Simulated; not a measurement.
# Band gap of Ge2MoN4 (MoSi2N4-type monolayer) from density functionals to GW

Aim: the gap of Ge2MoN4 (MoSi2N4-type monolayer) at several levels of theory on one structure, with the time that each takes.

Main program and level: unnamed code; density functionals, hybrids and G0W0, plane waves, PAW.

## 1. Starting point

The cell holds 7 atoms: 1 Mo, 4 N and 2 Ge. Its edges and angles: a = 2.974 Å, b = 2.974 Å, c = 37.700 Å, α = 90.0°, β = 90.0°, γ = 120.0°. Vacuum lies along c.

The structure was relaxed with LDA. The runs that relaxed it are not among those shown. The Coulomb interaction is cut off across the vacuum.

## 2. LDA on the 9×9×1 mesh

The cheap functional maps the bands first; the places of the edges decide which points the dearer methods must see.

This step: DFT, LDA, plane waves, PAW; PAW set soft_1.

input.yaml

```yaml
crystal:
  lattice:
    - [2.9743497379, 0.0, 0.0]
    - [-1.4871748689, 2.5758624327, 0.0]
    - [0.0, 0.0, 37.7]
  atoms:
    - { symbol: Mo, position: [0.0, 0.0, 0.5] }
    - { symbol: "N", position: [0.3333333333, 0.6666666667, 0.5317146755] }
    - { symbol: "N", position: [0.3333333333, 0.6666666667, 0.4682853245] }
    - { symbol: Ge, position: [0.3333333333, 0.6666666667, 0.5806690192] }
    - { symbol: Ge, position: [0.3333333333, 0.6666666667, 0.4193309808] }
    - { symbol: "N", position: [0.6666666667, 0.3333333333, 0.5964224723] }
    - { symbol: "N", position: [0.6666666667, 0.3333333333, 0.4035775277] }
  periodic: [true, true, false]
kpoints:
  mp_grid: { grid: [9, 9, 1] }
  band_path:
    path:
      - [0, 0, 0]
      - [0.5, 0, 0]
      - [0.3333333333333, 0.3333333333333, 0]
      - [0, 0, 0]
    npoints: 10
hamiltonian:
  xc: lda
  pseudopotentials: { kind: paw, paw: { folder: soft_1 }, xc_functional: pbe }
scf:
  occupations: { method: fermi_dirac, width: 0.02 }
  n_extra_bands: 6
output:
  eigenvalues: true
  write_density: true
  write_potential: true
  elf: true
  volumetric_format: npy
```

Launch:

```
$ dft run input.yaml --threads 4 --pin off --max-ram 17510MiB --backend cpu --events-out ev --progress --plain --runs-dir out
```

Numbers of over 12 decimals in the logs are rounded to 6 here.

Output:

```text
scf.n_extra_bands = 6 over 31 filled bands (N_el = 62.0): the run solves 37 bands
Engine: dft, aarch64-unknown-linux-gnu
Pseudopotentials: kind: paw
Pseudopotential: Mo, paw, valence charge 14, recommended cutoff 420 eV (normal), soft_1/Mo.paw
Pseudopotential: N, paw, valence charge 5, recommended cutoff 420 eV (normal), soft_1/N.paw
Pseudopotential: Ge, paw, valence charge 14, recommended cutoff 420 eV (normal), soft_1/Ge.paw
Functional definition: SPW92
  exchange = slater_x
  correlation = pw_c
Crystal: 7 atoms, lattice volume = 288.839 Å³
Basis set: ecut = 420 eV, 5513 PW (Γ)
Bands: 37, of which v1, the nominal top of the filled ones, is band 31 counted from 1 (30 counted from 0)
Symmetry: 12 space group operations
Space group: P-6m2 (ITA 187), of the structure as read, at distance tolerance 6.6e-5 Å
k-points: 12 of 81 (time reversal used)
Non-local potential: Mo, projectors of the file, l = 0: 3, l = 1: 2, l = 2: 2, l = 3: 1
Non-local potential: N, projectors of the file, l = 0: 2, l = 1: 2, l = 2: 1
Non-local potential: Ge, projectors of the file, l = 0: 2, l = 1: 2, l = 2: 3, l = 3: 1
PAW form: soft (Blöchl's): semilocal exchange-correlation on the pseudo side does not see the compensation charge
PAW frozen core: Mo, regenerated for the run's functional, and the local potential with it (the file was generated under x = pbe(κ = 0.804, μ = 0.219515), c = pbe(β = 0.066725))
PAW frozen core: N, regenerated for the run's functional, and the local potential with it (the file was generated under x = pbe(κ = 0.804, μ = 0.219515), c = pbe(β = 0.066725))
PAW frozen core: Ge, regenerated for the run's functional, and the local potential with it (the file was generated under x = pbe(κ = 0.804, μ = 0.219515), c = pbe(β = 0.066725))
PAW one-centre angular grid: Mo, 590 points (default); XC on 64 Gauss nodes
PAW one-centre angular grid: N, 110 points (default); XC on 64 Gauss nodes
PAW one-centre angular grid: Ge, 590 points (default); XC on 64 Gauss nodes
Initial density: superposition of atomic densities (neutral atoms: chi_scale 0, normalization atom)
Initial wavefunctions: pseudopotential atomic-orbital guess
Functional: x = slater, c = lda
SCF iter   1: F=—  HF=-14781.401486 eV  |F-HF|=—  |Δ(HF+E_count)|=         —  Δρ=9.97e-2  dr2=3.37e1  ethr=3.10e-3  ⟨swp⟩=13.2  Hψ=3016  notcnv=0
preconditioner: auto → Resta (q_TF=auto, 2.111 Å⁻¹)  ε∞=1.8  [insulator: Δε(μ)=1.239 eV  Ē_g=18.149 eV  σ=0.020 eV  W_gap=1.00  n_scr=24 (ndim 8)  ℏωp=16.1 eV  f_vac=0.716  D(μ)=0.00/eV (n_scr^D=0)  ε∞_Penn≈1.8  vacuum switching on, ρ_ref=2.4e-2 e/Å³]
SCF iter   2: F=—  HF=-14775.522619 eV  |F-HF|=—  |Δ(HF+E_count)|=    5.88e0  Δρ=6.89e-2  dr2=2.15e1  ethr=3.10e-3  ⟨swp⟩=5.7  Hψ=1529  notcnv=0  defer=23
preconditioner: auto → LDOS  [insulator: Δε(μ)=0.187 eV  Ē_g=16.779 eV  σ=0.020 eV  W_gap=0.83  n_scr=24 (ndim 8)  ℏωp=16.1 eV  f_vac=0.721  D(μ)=1.03/eV (n_scr^D=8)  ε∞_Penn≈1.9  β→1.0]
SCF iter   3: F=—  HF=-14772.586532 eV  |F-HF|=—  |Δ(HF+E_count)|=    2.94e0  Δρ=1.57e-2  dr2=7.32e-1  ethr=3.10e-3  ⟨swp⟩=4.8  Hψ=1260  notcnv=0  defer=17
SCF iter   4: F=—  HF=-14772.573494 eV  |F-HF|=—  |Δ(HF+E_count)|=   1.30e-2  Δρ=1.20e-2  dr2=8.74e-1  ethr=1.18e-3  ⟨swp⟩=4.7  Hψ=1152  notcnv=0  defer=17
SCF iter   5: F=—  HF=-14772.446066 eV  |F-HF|=—  |Δ(HF+E_count)|=   1.27e-1  Δρ=4.82e-3  dr2=2.36e-1  ethr=1.18e-3  ⟨swp⟩=4.8  Hψ=916  notcnv=0  defer=18
SCF iter   6: F=—  HF=-14772.411682 eV  |F-HF|=—  |Δ(HF+E_count)|=   3.44e-2  Δρ=1.75e-3  dr2=3.29e-2  ethr=3.81e-4  ⟨swp⟩=3.8  Hψ=785  notcnv=0  defer=19
SCF iter   7: F=—  HF=-14772.407780 eV  |F-HF|=—  |Δ(HF+E_count)|=   3.90e-3  Δρ=4.73e-4  dr2=6.63e-4  ethr=5.30e-5  ⟨swp⟩=4.8  Hψ=940  notcnv=0  defer=19
SCF iter   8: F=—  HF=-14772.408015 eV  |F-HF|=—  |Δ(HF+E_count)|=   2.34e-4  Δρ=1.79e-4  dr2=1.05e-4  ethr=1.07e-6  ⟨swp⟩=3.6  Hψ=1091  notcnv=0  defer=19
SCF iter   9: F=—  HF=-14772.408004 eV  |F-HF|=—  |Δ(HF+E_count)|=   1.07e-5  Δρ=8.36e-5  dr2=2.84e-5  ethr=1.70e-7  ⟨swp⟩=3.8  Hψ=1102  notcnv=0  defer=19
SCF iter  10: F=—  HF=-14772.408143 eV  |F-HF|=—  |Δ(HF+E_count)|=   1.39e-4  Δρ=2.03e-5  dr2=1.89e-6  ethr=4.59e-8  ⟨swp⟩=2.8  Hψ=893  notcnv=0  defer=19
SCF iter  11: F=-14772.408143 eV  HF=-14772.408143 eV  |F-HF|=3.61e-8  |Δ(HF+E_count)|=   1.08e-7  Δρ=4.99e-6  dr2=7.16e-8  ethr=1.61e-10  ⟨swp⟩=16.8  Hψ=2888  notcnv=0
SCF 1 converged in 11 iterations: F = -14772.408143 eV  dr2 = 7.16e-8
[...]
NSCF: frozen V_eff on 31 k-points
WARN: The output density's exchange-correlation potential varies sharply where the density is thin. Do not read a vacuum level from v_tot or v_xc, or from such a field of the output density. On a cell that repeats whose density bears no net charge and no dipole along the vacuum's axis use v_es (v_loc + v_h of the components); under efield.dipole_correction with no amplitude use v_es + v_field, which holds any externa [...]
SCF converged after 11 iterations
Free energy (F): -14772.408143 eV
Harris-Foulkes:  -14772.408143 eV  (|F-HF|=3.61e-8)
Internal energy: -14772.408143 eV  (E = F + TS)
E sigma→0 (E₀):  -14772.408143 eV
Fermi energy:    -5.206498 eV
--- Per-component energies (eV) ---
  E_band       = -1456.204482
  E_kinetic    = 1126.408261
  E_local      = -297718.050107  (includes V_loc(G=0)·N_el)
  E_nonlocal   = 750.889148
  E_hartree    = 147945.856631
  E_xc         = -552.337600
  E_vxc        = -649.525221  (∫ρ·V_xc dr)
  E_paw        = -7455.474978  (= ΣΔE_a)
  E_vpaw       = -857.659868  (= ΣTr[D̂ρ^β])
  E_aug_tail   = 0.003548  (compensation charges beyond the density's cutoff)
  E_ewald      = 141125.687310
  E_core_change = 4.609645  (= ΣΔE_core)
  E_smearing   = -0.000000  (= −TS)
  E_closure    = 0.000000  (closes the sum)
  Σ components = -14772.408143   (vs F -14772.408143, Δ=0.00e0)
--- Band table (eV; the first three rows and the last of 12) ---
  k-point 0: bands = [... 27 lower, -8.5023, -8.5023, -7.7114, -5.7120, -3.3876, -3.3225, -2.9656, -2.9656, ... 2 higher]
  k-point 1: bands = [... 27 lower, -8.8115, -8.7065, -7.5370, -5.8225, -3.6103, -3.2837, -2.9674, -2.6342, ... 2 higher]
  k-point 2: bands = [... 27 lower, -9.1534, -9.0869, -7.7108, -6.5961, -3.4042, -3.1203, -3.0142, -1.9072, ... 2 higher]
  k-point 11: bands = [... 27 lower, -8.6922, -8.3733, -8.1519, -6.4251, -4.6876, -2.3215, -1.5596, -0.9734, ... 2 higher]
```

The job ended after 19 s (4 threads of Arm Neoverse N1, shared host; peak memory 0.68 GiB).

In the SCF lines HF is the Harris–Foulkes energy and dr2 the Hartree energy of the density residual, in eV; the loop may stop once dr2 is under the threshold and the program's other checks hold. Hψ counts applications of the Hamiltonian.

This step gave:

```yaml
filled_bands: 31
gap: 1.010 eV
valence_top_at: k = (0.050, 0.000, 0.000)
conduction_bottom_at: K
least_direct_gap: 1.738 eV
cell_height: 37.70 Å
thickness_between_outer_atoms: 7.270 Å
ionisation_potential_top_face: 5.697 eV
electron_affinity_top_face: 4.687 eV
```

The gap is indirect, with the least direct gap 0.73 eV higher.

## 3. LDA+SOC on the 9×9×1 mesh

The many-body steps leave out spin-orbit coupling, so its effect is taken from a two-component run, with twice the bands.

This step: DFT, LDA with spin-orbit coupling, plane waves, PAW; PAW set soft_1.

input.yaml, as its differences from that of step 2:

```diff
@@ -25,11 +25,10 @@
   xc: lda
-  pseudopotentials: { kind: paw, paw: { folder: soft_1 }, xc_functional: pbe }
+  pseudopotentials: { kind: paw_fr, paw: { folder: soft_1 }, xc_functional: pbe }
 scf:
   occupations: { method: fermi_dirac, width: 0.02 }
-  n_extra_bands: 6
+  n_extra_bands: 12
+magnetization:
+  noncollinear: true
+  spin_orbit: true
 output:
   eigenvalues: true
-  write_density: true
-  write_potential: true
-  elf: true
-  volumetric_format: npy
```

Output:

```text
[...]
non-collinear run that drives no moment, with spin-orbit: no starting moment large enough to seed its density (crystal.atoms[].spin), no starting occupations that ask for one, no magnetisation constraint and no magnetic field, so the semilocal B_xc is pinned to zero
Crystal: 7 atoms, lattice volume = 288.839 Å³
Basis set: ecut = 420 eV, 5513 PW (Γ)
Bands: 74, of which v1, the nominal top of the filled ones, is band 62 counted from 1 (61 counted from 0)
Symmetry: 12 space group operations + 12 with time reversal
[...]
k-points: 12 of 81 (time reversal used)
Projection manifold: j_resolved (fully-relativistic pseudo-atomic orbitals)
[...]
site 2: m = (+0.0000, +0.0000, +0.0000) μB, |m| = 0.0000 μB  (R = 0.76 Å)
  site 3: m = (+0.0000, +0.0000, +0.0000) μB, |m| = 0.0000 μB  (R = 0.75 Å)
  site 4: m = (+0.0000, +0.0000, +0.0000) μB, |m| = 0.0000 μB  (R = 0.75 Å)
  site 5: m = (+0.0000, +0.0000, +0.0000) μB, |m| = 0.0000 μB  (R = 0.75 Å)
  site 6: m = (+0.0000, +0.0000, +0.0000) μB, |m| = 0.0000 μB  (R = 0.75 Å)
Free energy (F): -14773.716601 eV
[...]
Internal energy: -14773.716601 eV  (E = F + TS)
E sigma→0 (E₀):  -14773.716601 eV
Fermi energy:    -5.206949 eV
[...]
--- Band table (eV; the first three rows and the last of 12) ---
  k-point 0: bands = [... 58 lower, -7.7118, -7.7118, -5.7121, -5.7121, -3.3918, -3.3918, -3.3227, -3.3227, ... 8 higher]
  k-point 1: bands = [... 58 lower, -7.5375, -7.5375, -5.8227, -5.8227, -3.6134, -3.6134, -3.2847, -3.2847, ... 8 higher]
  k-point 2: bands = [... 58 lower, -7.7112, -7.7112, -6.5954, -6.5954, -3.4159, -3.4159, -3.1210, -3.1210, ... 8 higher]
  k-point 11: bands = [... 58 lower, -8.1546, -8.1473, -6.4941, -6.3544, -4.6898, -4.6869, -2.4046, -2.2405, ... 8 higher]
[key lines of the parts left out:]
SCF converged after 11 iterations
Magnetization: |M| = 0.0000 μB,  M = (+0.0000, +0.0000, +0.0000) μB
```

Wall time 2.1 min (4 threads); peak memory 2 GiB.

Numbers from this step:

```
filled bands                    : 62
gap                             : 1.008 eV
valence top at                  : k = (0.050, 0.000, 0.000)
conduction bottom at            : K
least direct gap                : 1.665 eV
cell height                     : 37.70 Å
thickness between outer atoms   : 7.270 Å
ionisation potential (top face) : 5.697 eV
electron affinity (top face)    : 4.690 eV
```

The gap is that of LDA.

## 4. HSE06 on the 6×6×1 mesh

HSE06 mixes in a quarter of exact exchange at short range. Exchange couples all pairs of k points, which makes a full band path dear, so levels are read on the mesh and at chosen points.

This step: DFT, HSE06, plane waves, PAW; PAW set soft_1.

input.yaml, as its differences from that of step 3:

```diff
@@ -15,20 +15,22 @@
 kpoints:
-  mp_grid: { grid: [9, 9, 1] }
+  mp_grid: { grid: [6, 6, 1] }
   band_path:
     path:
-      - [0, 0, 0]
-      - [0.5, 0, 0]
-      - [0.3333333333333, 0.3333333333333, 0]
-      - [0, 0, 0]
-    npoints: 10
+      - [0.0, 0.0, 0.0]
+      - [0.5, 0.0, 0.0]
+      - [0.3333333333, 0.3333333333, 0.0]
+      - [0.05, 0.0, 0.0]
+    npoints: 1
 hamiltonian:
-  xc: lda
-  pseudopotentials: { kind: paw_fr, paw: { folder: soft_1 }, xc_functional: pbe }
+  xc: hse06
+  pseudopotentials: { kind: paw, paw: { folder: soft_1 } }
 scf:
-  occupations: { method: fermi_dirac, width: 0.02 }
-  n_extra_bands: 12
-magnetization:
-  noncollinear: true
-  spin_orbit: true
+  occupations: { method: fixed }
+  n_extra_bands: 6
+  convergence: { dr2_threshold: 1.0e-10 }
 output:
   eigenvalues: true
+  write_density: true
+  write_potential: true
+  elf: true
+  volumetric_format: npy
```

Output:

```text
[...]
davidson cushion auto → on  (no smearing: the cushion is to keep the highest requested band from converging to the state above it; pin scf.eigensolver.cushion to override)
Crystal: 7 atoms, lattice volume = 288.839 Å³
Basis set: ecut = 420 eV, 5513 PW (Γ)
Bands: 37, of which v1, the nominal top of the filled ones, is band 31 counted from 1 (30 counted from 0)
Symmetry: 12 space group operations
[...]
k-points: 7 of 36 (time reversal used)
[...]
k-point 0: bands = [... 27 lower, -8.9940, -8.9940, -8.2167, -5.8148, -2.5368, -2.3753, -2.1754, -2.1754, ... 2 higher]
  k-point 1: bands = [... 27 lower, -9.5447, -9.4607, -8.1270, -6.4219, -2.7948, -2.3617, -2.3452, -1.3816, ... 2 higher]
  k-point 2: bands = [... 27 lower, -9.6430, -9.1963, -8.4314, -7.3219, -2.5994, -2.5392, -2.0855, -1.1048, ... 2 higher]
  k-point 6: bands = [... 27 lower, -9.2887, -9.1540, -8.8653, -6.5365, -4.4247, -1.4732, -0.5409, 0.0310, ... 2 higher]
  the weakly bound empty levels are not read free of the cell's end (exact_exchange)
[key lines of the parts left out:]
Free energy (F): -15086.811326 eV
Fermi energy:    -5.814765 eV
```

Elapsed: 2.4 min, on 4 threads; peak memory 4.1 GiB.

Numbers from this step:

```yaml
gap: 1.390 eV
valence_top_at: Γ
conduction_bottom_at: K
least_direct_gap: 2.112 eV
ionisation_potential_top_face: 5.815 eV
electron_affinity_top_face: 4.425 eV
```

The gap stands +0.38 eV against LDA.

## 5. PBE0 on the 6×6×1 mesh

PBE0 differs from HSE06 by long-range exchange, so the pair shows what that tail is worth.

This step: DFT, PBE0, plane waves, PAW; PAW set soft_1.

input.yaml, as its differences from that of step 4:

```diff
@@ -24,3 +24,3 @@
 hamiltonian:
-  xc: hse06
+  xc: pbe0
   pseudopotentials: { kind: paw, paw: { folder: soft_1 } }
@@ -29,3 +29,2 @@
   n_extra_bands: 6
-  convergence: { dr2_threshold: 1.0e-10 }
 output:
```

Output:

```text
[...]
Crystal: 7 atoms, lattice volume = 288.839 Å³
Basis set: ecut = 420 eV, 5513 PW (Γ)
Bands: 37, of which v1, the nominal top of the filled ones, is band 31 counted from 1 (30 counted from 0)
Symmetry: 12 space group operations
[...]
k-points: 7 of 36 (time reversal used)
[...]
k-point 0: bands = [... 27 lower, -9.3781, -9.3781, -8.6081, -6.1691, -2.1900, -2.0202, -1.8167, -1.8167, ... 2 higher]
  k-point 1: bands = [... 27 lower, -9.9417, -9.8518, -8.5159, -6.7992, -2.4441, -2.0014, -1.9852, -1.0096, ... 2 higher]
  k-point 2: bands = [... 27 lower, -10.0533, -9.5966, -8.8260, -7.7155, -2.2358, -2.1814, -1.7194, -0.7346, ... 2 higher]
  k-point 6: bands = [... 27 lower, -9.6910, -9.5591, -9.2651, -6.8829, -4.1205, -1.1024, -0.1600, 0.4046, ... 2 higher]
  the weakly bound empty levels are not read free of the cell's end (exact_exchange)
[key lines of the parts left out:]
Free energy (F): -15086.665412 eV
Fermi energy:    -6.169117 eV
```

It took 2.4 min on 4 threads; peak memory 4.1 GiB; 9.1 min of CPU time.

This step gave:

```yaml
gap: 2.049 eV
valence_top_at: Γ
conduction_bottom_at: K
least_direct_gap: 2.762 eV
ionisation_potential_top_face: 6.169 eV
electron_affinity_top_face: 4.120 eV
```

The gap stands +1.04 eV against LDA.

(Continued in part 2 of 2.)

[Paths, hosts, dates, memory and timing lines, banners, echoed tables and standing remarks are left out of the program output.]

[Logs are printed without paths, hosts, clocks, repeated set-up lines and the standing remarks that a program may print on its own settings, such as how far it seeks lower states.]

[Runs of the session that timed out or met a known fault of the program may be left out.]

[Cells called generated may have been cut or substituted from an entry of the Crystallography Open Database or the Materials Project.]

[Hosts, paths, dates, database ids (printed as entryN), source tags and the programs' standing remarks are cut or masked in the printed files.]
